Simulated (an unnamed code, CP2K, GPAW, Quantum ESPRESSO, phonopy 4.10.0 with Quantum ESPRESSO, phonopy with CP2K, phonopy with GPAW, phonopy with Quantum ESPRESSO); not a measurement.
**GaH3 (Pm-3m): frozen phonons in the unit cell**

Is this structure of GaH3 (Pm-3m) stable at the zone centre, and do the programs agree?

Program: Quantum ESPRESSO 7.5. Level of theory: DFT PBE, scalar-relativistic, plane waves, SSSP efficiency pseudopotentials (first level). Results are calculated unless marked as measured.

The structure was built from a prototype and need not be the compound's stable phase.

## (1) The structure

Symmetry: Pm-3m, No. 221, cubic system. Conventional cell: a = 3.919 Å, b = 3.919 Å, c = 3.919 Å, α = 90.00°, β = 90.00°, γ = 90.00°. Ga has 6 H at 1.96 Å nearest. Nearest to H lie 2 Ga at 1.96 Å. Farther neighbours are not listed.

## (2) A first look

A cheap run with smearing and empty bands tells whether the crystal has a gap, which sets the smearing width and the k meshes later on.

This step: DFT PBE, scalar-relativistic, plane waves, PAW; PAW set soft_1 (unnamed code).

Input file input.yaml:

```yaml
crystal:
  lattice:
    - [3.9188, 0.0, 0.0]
    - [0.0, 3.9188, 0.0]
    - [0.0, 0.0, 3.9188]
  atoms:
    - { symbol: Ga, position: [0.0, 0.0, 0.0] }
    - { symbol: H, position: [0.5, 0.0, 0.0] }
    - { symbol: H, position: [0.0, 0.5, 0.0] }
    - { symbol: H, position: [0.0, 0.0, 0.5] }
kpoints:
  mp_grid: { grid: [6, 6, 6] }
hamiltonian:
  xc: pbe
  pseudopotentials: { kind: paw, paw: { folder: soft_1 } }
scf:
  occupations: { method: gaussian, width: 0.1 }
output:
  forces: true
  stress: true
  eigenvalues: true
```

Run with:

```
dft run input.yaml --threads 4 --pin off --max-ram 9216MiB --backend cpu --events-out ev --progress --plain --runs-dir out
```

Numbers of over 12 decimals in the logs are rounded to 6 here.

The log of the run:

```text
Engine: dft, x86_64-unknown-linux-gnu
Pseudopotentials: kind: paw
Pseudopotential: Ga, paw, valence charge 13, recommended cutoff 420 eV (normal), soft_1/Ga.paw
Pseudopotential: H, paw, valence charge 1, recommended cutoff 420 eV (normal), soft_1/H.paw
Functional definition: PBE
  parameter kappa = 0.804
  parameter beta = 0.066725
  exchange = pbe_x(kappa = kappa, mu = beta*pi^2/3)
  correlation = pbe_c(beta = beta)
Crystal: 4 atoms, lattice volume = 60.181 Å³
Basis set: ecut = 420 eV, 1189 PW (Γ), exchange–correlation on 54×54×54 points (8 copies of the dense FFT grid, shifted against one another)
Bands: 12, of which v1, the nominal top of the filled ones, is band 8 counted from 1 (7 counted from 0)
Symmetry: 48 space group operations
Space group: Pm-3m (ITA 221), of the structure as read, at distance tolerance 3.9e-5 Å
k-points: 20 of 216
Non-local potential: Ga, projectors of the file, l = 0: 2, l = 1: 2, l = 2: 3, l = 3: 1
[...]
E_smearing   = -0.002772  (= −TS)
  E_closure    = 0.000000  (closes the sum)
  Σ components = -3828.941005   (vs F -3828.941005, Δ=0.00e0)
--- Forces (eV/Å), atoms counted from 1 ---
  atom   1  Ga    -0.00000000     0.00000000     0.00000000
  atom   2  H     -0.00000000    -0.00000000    -0.00000000
  atom   3  H      0.00000000     0.00000000     0.00000000
  atom   4  H      0.00000000    -0.00000000     0.00000000
  max |Σ_I F_I| component: 4.80e-31 eV/Å
--- Stress (GPa, compression-positive) ---
       -9.888750       0.000000       0.000000
        0.000000      -9.888750       0.000000
        0.000000      -0.000000      -9.888750
  P = ⅓ Tr σ = -9.8887 GPa (-98.887 kbar)
--- Band table (eV; the first three rows and the last of 20) ---
  k-point 0: bands = [... 4 lower, -14.2163, -7.8557, 0.0146, 0.0146, 3.7543, 3.7543, 3.7543, 6.4420]
  k-point 1: bands = [... 4 lower, -14.2162, -7.6563, -1.0942, 0.0606, 3.9082, 3.9082, 4.1558, 7.8360]
  k-point 2: bands = [... 4 lower, -14.2160, -7.1314, -2.8045, 0.1556, 4.2639, 4.2639, 4.8617, 8.2690]
  k-point 19: bands = [... 4 lower, -14.2309, -3.1426, -2.9440, -2.9440, -2.9440, 6.2362, 6.2362, 6.2362]
[key lines of the parts left out:]
SCF converged after 7 iterations
Free energy (F): -3828.941005 eV
Fermi energy:    -0.533202 eV
```

It took 3.1 s on 4 threads of Intel Xeon at 2.50GHz (Skylake/Cascade Lake), shared host; peak memory 0.32 GiB; 2.8 s of CPU time.

Worked out from the results:

| Property | Result |
| --- | --- |
| pressure | -9.889 GPa |
| volume per atom | 15.05 Å³ |
| gap on the k-mesh | 0 eV |

No gap opens on this mesh, so smearing is kept; the start stands at -9.9 GPa.

## (3) Relaxing the cell, Quantum ESPRESSO PBE

A level has its own equilibrium cell, which is sought here; levels that aren't relaxed below take the first one's cell. Plane waves with SSSP efficiency potentials: the basis doesn't move with the atoms and converges with the cutoff.

This step: DFT PBE, scalar-relativistic, plane waves, SSSP efficiency pseudopotentials (Quantum ESPRESSO 7.5).

Input file relax.py:

```python
import os
import numpy as np
from ase.io import read, write
from ase.calculators.espresso import Espresso, EspressoProfile
from ase.constraints import FixSymmetry
from ase.optimize import BFGS
from ase.filters import FrechetCellFilter

def calculator(label):
    return Espresso(profile=EspressoProfile(command='mpirun -n 4 pw.x -nk 4', pseudo_dir=os.path.abspath('pseudo')), directory=label,
                    pseudopotentials={'Ga': 'Ga.upf', 'H': 'H.upf'}, kpts=(12, 12, 12),
                    input_data=dict(ecutwfc=81.0, ecutrho=648.0, occupations='smearing', smearing='fd', degauss=0.00735, conv_thr=1e-10,
                                    mixing_beta=0.7, electron_maxstep=200, tprnfor=True, tstress=True))

atoms = read('POSCAR')
atoms.set_constraint(FixSymmetry(atoms, symprec=1e-3))
atoms.calc = calculator('relax')
opt = BFGS(FrechetCellFilter(atoms), trajectory='relax.traj')
if not opt.run(fmax=0.002, steps=80):
    raise RuntimeError('relaxation not converged')
print('cell', atoms.cell.cellpar().round(4), 'volume per atom', round(atoms.get_volume() / len(atoms), 4))
```

Input file POSCAR:

```
Ga H 
 1.0000000000000000
     3.9188000000000001    0.0000000000000000    0.0000000000000000
     0.0000000000000000    3.9188000000000001    0.0000000000000000
     0.0000000000000000    0.0000000000000000    3.9188000000000001
 Ga  H  
   1   3
Direct
  0.0000000000000000  0.0000000000000000  0.0000000000000000
  0.4999999999999999  0.0000000000000000  0.0000000000000000
  0.0000000000000000  0.4999999999999999  0.0000000000000000
  0.0000000000000000  0.0000000000000000  0.4999999999999999
```

Run with:

```
python relax.py
```

The log of the run:

```text
[clock times left out]
Step          Energy          fmax
BFGS:    0    -3827.290060        0.924482
BFGS:    1    -3827.326307        0.906083
BFGS:    2    -3827.774266        0.569015
BFGS:    3    -3827.984293        0.110761
BFGS:    4    -3827.990911        0.019808
BFGS:    5    -3827.991135        0.000511
cell [ 3.4981  3.4981  3.4981 90.     90.     90.    ] volume per atom 10.7017
```

Step by step:

```tsv
step	energy less that of the first step (eV)	volume (Å³)
1	0.0000	60.18
2	-0.0362	59.59
3	-0.4842	51.29
4	-0.6942	44.14
5	-0.7009	42.57
6	-0.7011	42.81
```

```tsv
conventional cell, symmetrised	before	after	change
a (Å)	3.919	3.498	-10.7 %
b (Å)	3.919	3.498	-10.7 %
c (Å)	3.919	3.498	-10.7 %
volume (Å³/atom)	15.05	10.70	-28.9 %
```

The relaxed structure:

```cif
data_structure
_symmetry_space_group_name_H-M 'P 1'
_symmetry_Int_Tables_number 1
_cell_length_a 3.4981
_cell_length_b 3.4981
_cell_length_c 3.4981
_cell_angle_alpha 90.000
_cell_angle_beta 90.000
_cell_angle_gamma 90.000
_cell_volume 42.81
loop_
_atom_site_label
_atom_site_type_symbol
_atom_site_fract_x
_atom_site_fract_y
_atom_site_fract_z
_atom_site_occupancy
Ga1 Ga 0.00000 0.00000 0.00000 1
H2 H 0.50000 0.00000 0.00000 1
H3 H 0.00000 0.50000 0.00000 1
H4 H 0.00000 0.00000 0.50000 1
```

Worked out from the results:

```yaml
volume_per_atom: 10.70 Å³
```

The cutoff is raised for this step, since the stress converges more slowly than the forces and a low one would shrink the cell.

## (4) Displaced cells, Quantum ESPRESSO PBE (own cell)

At the zone centre all cells move alike, so single atoms of the unit cell are moved, by 0.01 Å along the few directions that symmetry leaves unlike.

Input file forces.py:

```python
import os
import numpy as np
from ase.io import read, write
from ase.calculators.espresso import Espresso, EspressoProfile
from glob import glob

def calculator(label):
    return Espresso(profile=EspressoProfile(command='mpirun -n 4 pw.x -nk 4', pseudo_dir=os.path.abspath('pseudo')), directory=label,
                    pseudopotentials={'Ga': 'Ga.upf', 'H': 'H.upf'}, kpts=(12, 12, 12),
                    input_data=dict(ecutwfc=60.0, ecutrho=480.0, occupations='smearing', smearing='fd', degauss=0.00735, conv_thr=1e-10,
                                    mixing_beta=0.7, electron_maxstep=200, tprnfor=True, tstress=False))

forces = []
for name in sorted(glob('POSCAR-*')):
    atoms = read(name, format='vasp')
    atoms.calc = calculator(name.replace('POSCAR', 'disp'))
    forces.append(atoms.get_forces())
    print(name, 'energy', round(atoms.get_potential_energy(), 6), 'eV  largest force', round(float(abs(forces[-1]).max()), 5), 'eV/A', flush=True)
np.save('forces.npy', np.array(forces))
```

Input file POSCAR:

```
Ga H 
 1.0000000000000000
     3.4981420999999995    0.0000000000000000    0.0000000000000000
     0.0000000000000000    3.4981420999999995    0.0000000000000000
     0.0000000000000000    0.0000000000000000    3.4981420999999995
 Ga  H  
   1   3
Direct
  0.0000000000000000  0.0000000000000000  0.0000000000000000
  0.5000000000000000  0.0000000000000000  0.0000000000000000
  0.0000000000000000  0.5000000000000000  0.0000000000000000
  0.0000000000000000  0.0000000000000000  0.5000000000000000
```

Input file displace.py:

```python
import phonopy
from phonopy.interface.calculator import read_crystal_structure, write_supercells_with_displacements

cell, info = read_crystal_structure('POSCAR', interface_mode='vasp')
ph = phonopy.Phonopy(cell, supercell_matrix=[1, 1, 1], primitive_matrix='P')
ph.generate_displacements(distance=0.01)
write_supercells_with_displacements('vasp', ph.supercell, ph.supercells_with_displacements)
ph.save('phonopy_disp.yaml')
print(len(ph.supercells_with_displacements), 'displaced supercells of', len(ph.supercell), 'atoms')
```

Run with:

```
python displace.py
python forces.py
```

The log of the run:

```text
POSCAR-001 energy -3827.971074 eV  largest force 0.04783 eV/A
POSCAR-002 energy -3827.971017 eV  largest force 0.0592 eV/A
```

The largest force components lie between 0.048 and 0.059 eV/Å. The forces are taken at 60 Ry, well under the cutoff of the relaxation, so they carry a larger basis error.

## (5) Force constants by phonopy, Quantum ESPRESSO PBE (own cell)

Forces over shifts give the constants, symmetry fills in the rest, and the drift of the forces is removed so that the acoustic modes vanish at Γ.

Input file phonons.py:

```python
import numpy as np
import phonopy

ph = phonopy.load('phonopy_disp.yaml', produce_fc=False, is_nac=False)
f = np.load('forces.npy')
ph.forces = f - f.mean(axis=1, keepdims=True)
ph.produce_force_constants()
ph.symmetrize_force_constants()
ph.run_qpoints([[0, 0, 0]])
print('THz', np.round(ph.qpoints.frequencies[0], 3))
ph.set_irreps([0, 0, 0], degeneracy_tolerance=0.05)
ph.show_irreps()
```

Run with:

```
python phonons.py
```

The log of the run:

```text
THz [-0.    -0.     0.     9.93   9.93   9.93  15.199 15.199 15.199 47.274
 47.274 47.274]

-------------------------------
  Irreducible representations
-------------------------------
q-point: [0. 0. 0.]
Point group: m-3m
Point group at q-point: m-3m

Original rotation matrices:

     1         2         3         4         5         6
 --------  --------  --------  --------  --------  --------
  1  0  0  -1  0  0   0 -1  0   0  1  0  -1  0  0   1  0  0
  0  1  0   0 -1  0   1  0  0  -1  0  0   0 -1  0   0  1  0
  0  0  1   0  0 -1   0  0  1   0  0 -1   0  0  1   0  0 -1

     7         8         9        10        11        12
 --------  --------  --------  --------  --------  --------
  0  1  0   0 -1  0   1  0  0  -1  0  0   0 -1  0   0  1  0
 -1  0  0   1  0  0   0 -1  0   0  1  0  -1  0  0   1  0  0
  0  0  1   0  0 -1   0  0 -1   0  0  1   0  0 -1   0  0  1

    13        14        15        16        17        18
 --------  --------  --------  --------  --------  --------
 -1  0  0   1  0  0   0  1  0   0 -1  0   0  0  1   0  0 -1
  0  1  0   0 -1  0   1  0  0  -1  0  0   1  0  0  -1  0  0
  0  0 -1   0  0  1   0  0 -1   0  0  1   0  1  0   0 -1  0

    19        20        21        22        23        24
 --------  --------  --------  --------  --------  --------
  0  0  1   0  0 -1   0  0  1   0  0 -1   0  0  1   0  0 -1
  0 -1  0   0  1  0  -1  0  0   1  0  0   0  1  0   0 -1  0
  1  0  0  -1  0  0   0 -1  0   0  1  0  -1  0  0   1  0  0

    25        26        27        28        29        30
 --------  --------  --------  --------  --------  --------
  0  0 -1   0  0  1   0  0 -1   0  0  1   0  0 -1   0  0  1
  1  0  0  -1  0  0   0 -1  0   0  1  0  -1  0  0   1  0  0
  0 -1  0   0  1  0  -1  0  0   1  0  0   0  1  0   0 -1  0

    31        32        33        34        35        36
 --------  --------  --------  --------  --------  --------
  0  0 -1   0  0  1   0  1  0   0 -1  0   1  0  0  -1  0  0
[...]
37        38        39        40        41        42
 --------  --------  --------  --------  --------  --------
[...]
43        44        45        46        47        48
 --------  --------  --------  --------  --------  --------
[...]
Transformation matrix:

 1.000  0.000  0.000
 0.000  1.000  0.000
 0.000  0.000  1.000

Rotation matrices after transformation matrix:

     E         i        C4        S4       C4^2       sgh
 --------  --------  --------  --------  --------  --------
[...]
C4        S4       C4^2       sgh       C2        sgd
 --------  --------  --------  --------  --------  --------
[...]
C4^2       sgh       C2        sgd       C3        S6
 --------  --------  --------  --------  --------  --------
[...]
C2        sgd       C3        S6        C4        S4
 --------  --------  --------  --------  --------  --------
[...]
C3        S6        C2        sgd       C3        S6
 --------  --------  --------  --------  --------  --------
[...]
C4        S4        C3        S6        C4        S4
 --------  --------  --------  --------  --------  --------
[...]
0  1  0   0 -1  0   0  0  1   0  0 -1   0  0  1   0  0 -1
  1  0  0  -1  0  0   1  0  0  -1  0  0   0 -1  0   0  1  0

    C3        S6        C2        sgd       C3        S6
 --------  --------  --------  --------  --------  --------
  0 -1  0   0  1  0  -1  0  0   1  0  0   0 -1  0   0  1  0
  0  0  1   0  0 -1   0  0  1   0  0 -1   0  0 -1   0  0  1
 -1  0  0   1  0  0   0  1  0   0 -1  0   1  0  0  -1  0  0

    C2        sgd       C3        S6        C4        S4
 --------  --------  --------  --------  --------  --------
 -1  0  0   1  0  0   0  1  0   0 -1  0   1  0  0  -1  0  0
  0  0 -1   0  0  1   0  0 -1   0  0  1   0  0 -1   0  0  1
  0 -1  0   0  1  0  -1  0  0   1  0  0   0  1  0   0 -1  0

Character table:

  1 (  -0.000): T1u
    ( 3,   0.0) ( 3, 180.0) ( 1,   0.0) ( 1, 180.0) ( 1, 180.0) ( 1,   0.0)
    ( 1,   0.0) ( 1, 180.0) ( 1, 180.0) ( 1,   0.0) ( 1, 180.0) ( 1,   0.0)
    ( 1, 180.0) ( 1,   0.0) ( 1, 180.0) ( 1,   0.0) ( 0,   0.0) ( 0,   0.0)
    ( 1, 180.0) ( 1,   0.0) ( 0,   0.0) ( 0,   0.0) ( 1,   0.0) ( 1, 180.0)
    ( 0,   0.0) ( 0,   0.0) ( 1, 180.0) ( 1,   0.0) ( 0,   0.0) ( 0,   0.0)
    ( 1,   0.0) ( 1, 180.0) ( 0,   0.0) ( 0,   0.0) ( 1,   0.0) ( 1, 180.0)
    ( 0,   0.0) ( 0,   0.0) ( 1, 180.0) ( 1,   0.0) ( 0,   0.0) ( 0,   0.0)
    ( 1, 180.0) ( 1,   0.0) ( 0,   0.0) ( 0,   0.0) ( 1,   0.0) ( 1, 180.0)

  4 (   9.930): T1u
    ( 3,   0.0) ( 3, 180.0) ( 1,   0.0) ( 1, 180.0) ( 1, 180.0) ( 1,   0.0)
    ( 1,   0.0) ( 1, 180.0) ( 1, 180.0) ( 1,   0.0) ( 1, 180.0) ( 1,   0.0)
    ( 1, 180.0) ( 1,   0.0) ( 1, 180.0) ( 1,   0.0) ( 0,   0.0) ( 0,   0.0)
    ( 1, 180.0) ( 1,   0.0) ( 0,   0.0) ( 0,   0.0) ( 1,   0.0) ( 1, 180.0)
    ( 0,   0.0) ( 0,   0.0) ( 1, 180.0) ( 1,   0.0) ( 0,   0.0) ( 0,   0.0)
    ( 1,   0.0) ( 1, 180.0) ( 0,   0.0) ( 0,   0.0) ( 1,   0.0) ( 1, 180.0)
    ( 0,   0.0) ( 0,   0.0) ( 1, 180.0) ( 1,   0.0) ( 0,   0.0) ( 0,   0.0)
    ( 1, 180.0) ( 1,   0.0) ( 0,   0.0) ( 0,   0.0) ( 1,   0.0) ( 1, 180.0)

  7 (  15.199): T2u
[...]
10 (  47.274): T1u
    ( 3,   0.0) ( 3, 180.0) ( 1,   0.0) ( 1, 180.0) ( 1, 180.0) ( 1,   0.0)
    ( 1,   0.0) ( 1, 180.0) ( 1, 180.0) ( 1,   0.0) ( 1, 180.0) ( 1,   0.0)
    ( 1, 180.0) ( 1,   0.0) ( 1, 180.0) ( 1,   0.0) ( 0,   0.0) ( 0,   0.0)
    ( 1, 180.0) ( 1,   0.0) ( 0,   0.0) ( 0,   0.0) ( 1,   0.0) ( 1, 180.0)
    ( 0,   0.0) ( 0,   0.0) ( 1, 180.0) ( 1,   0.0) ( 0,   0.0) ( 0,   0.0)
    ( 1,   0.0) ( 1, 180.0) ( 0,   0.0) ( 0,   0.0) ( 1,   0.0) ( 1, 180.0)
    ( 0,   0.0) ( 0,   0.0) ( 1, 180.0) ( 1,   0.0) ( 0,   0.0) ( 0,   0.0)
    ( 1, 180.0) ( 1,   0.0) ( 0,   0.0) ( 0,   0.0) ( 1,   0.0) ( 1, 180.0)
```

Worked out from the results:

- highest optical zone-centre mode (no LO-TO term): 1577 cm⁻¹
- lowest optical zone-centre mode: 331.2 cm⁻¹

No LO-TO term; unit eigenvectors of the mass-weighted matrix. Modes at Γ, with each element's share of the kinetic energy:

```tsv
mode	frequency (cm⁻¹)	symmetry	Ga %	H %
1	0.0	T1u	96	4
2	0.0	T1u	96	4
3	0.0	T1u	96	4
4	331.2	T1u	4	96
5	331.2	T1u	4	96
6	331.2	T1u	4	96
7	507.0	T2u	0	100
8	507.0	T2u	0	100
9	507.0	T2u	0	100
10	1576.9	T1u	0	100
11	1576.9	T1u	0	100
12	1576.9	T1u	0	100
```

Displacements in mode 4 (331.2 cm⁻¹), the largest set to 1:
```
Ga1 -0.04  0.00  0.00
H2   0.43  0.00  0.00
H3   1.00  0.00  0.00
H4   1.00  0.00  0.00
```

Displacements in mode 12 (1576.9 cm⁻¹), the largest set to 1:
```
Ga1 -0.01  0.00  0.00
H2   1.00  0.00  0.00
H3  -0.22  0.00  0.00
H4  -0.22  0.00  0.00
```

The lowest optical mode at Γ lies at 331 cm⁻¹.

## (6) The level's own cell, GPAW PBE

A level has its own equilibrium cell, which is sought here; levels that aren't relaxed below take the first one's cell. Plane waves don't move with the atoms and converge with the cutoff; the PAW setups add fixed atomic parts.

This step: DFT PBE, scalar-relativistic, plane waves, GPAW PAW setups (GPAW 26.7.0).

Input file relax.py:

```python
import os
import numpy as np
from ase.io import read, write
from gpaw import GPAW, PW, FermiDirac
from ase.constraints import FixSymmetry
from ase.optimize import BFGS
from ase.filters import FrechetCellFilter

def calculator(label):
    return GPAW(mode=PW(850), xc='PBE', kpts={'size': (12, 12, 12), 'gamma': True}, occupations=FermiDirac(0.1),
                convergence={'forces': 1e-4, 'density': 1e-7}, maxiter=200, txt=label + '.txt')

atoms = read('POSCAR')
atoms.set_constraint(FixSymmetry(atoms, symprec=1e-3))
atoms.calc = calculator('relax')
opt = BFGS(FrechetCellFilter(atoms), trajectory='relax.traj')
if not opt.run(fmax=0.002, steps=80):
    raise RuntimeError('relaxation not converged')
print('cell', atoms.cell.cellpar().round(4), 'volume per atom', round(atoms.get_volume() / len(atoms), 4))
```

POSCAR is that of step 4.

Run with:

```
mpirun -n 4 gpaw python relax.py
```

The log of the run:

```text
[clock times left out]
Step          Energy          fmax
BFGS:    0      -11.890068        0.156045
BFGS:    1      -11.891092        0.149040
BFGS:    2      -11.902047        0.005032
BFGS:    3      -11.902064        0.000169
cell [ 3.5433  3.5433  3.5433 90.     90.     90.    ] volume per atom 11.1216
cell [ 3.5433  3.5433  3.5433 90.     90.     90.    ] volume per atom 11.1216
cell [ 3.5433  3.5433  3.5433 90.     90.     90.    ] volume per atom 11.1216
cell [ 3.5433  3.5433  3.5433 90.     90.     90.    ] volume per atom 11.1216
```

The steps of the relaxation:

```tsv
step	energy less that of the first step (eV)	volume (Å³)
1	0.0000	42.81
2	-0.0010	42.88
3	-0.0120	44.43
4	-0.0120	44.49
```

```tsv
conventional cell, symmetrised	before	after	change
a (Å)	3.498	3.543	+1.3 %
b (Å)	3.498	3.543	+1.3 %
c (Å)	3.498	3.543	+1.3 %
volume (Å³/atom)	10.70	11.12	+3.9 %
```

Final coordinates:

```xyz
4
Lattice="3.5433 0.0000 0.0000 0.0000 3.5433 0.0000 0.0000 0.0000 3.5433" Properties=species:S:1:pos:R:3 pbc="T T T"
Ga    0.0000    0.0000    0.0000
H     1.7717    0.0000    0.0000
H     0.0000    1.7717    0.0000
H     0.0000    0.0000    1.7717
```

Worked out from the results:

```yaml
volume_per_atom: 11.12 Å³
```

Its volume is 3.9 % above that of the first level. The cutoff is raised for this step, since the stress converges more slowly than the forces and a low one would shrink the cell.

(Continued in part 2 of 2.)

[Host names and launcher messages were left out of these logs when they were recorded.]

[Logs are printed without paths, hosts, clocks, repeated set-up lines and the standing remarks that a program may print on its own settings, such as how far it seeks lower states.]

[Hosts, paths, dates, database ids (printed as entryN), source tags and the programs' standing remarks are cut or masked in the printed files.]
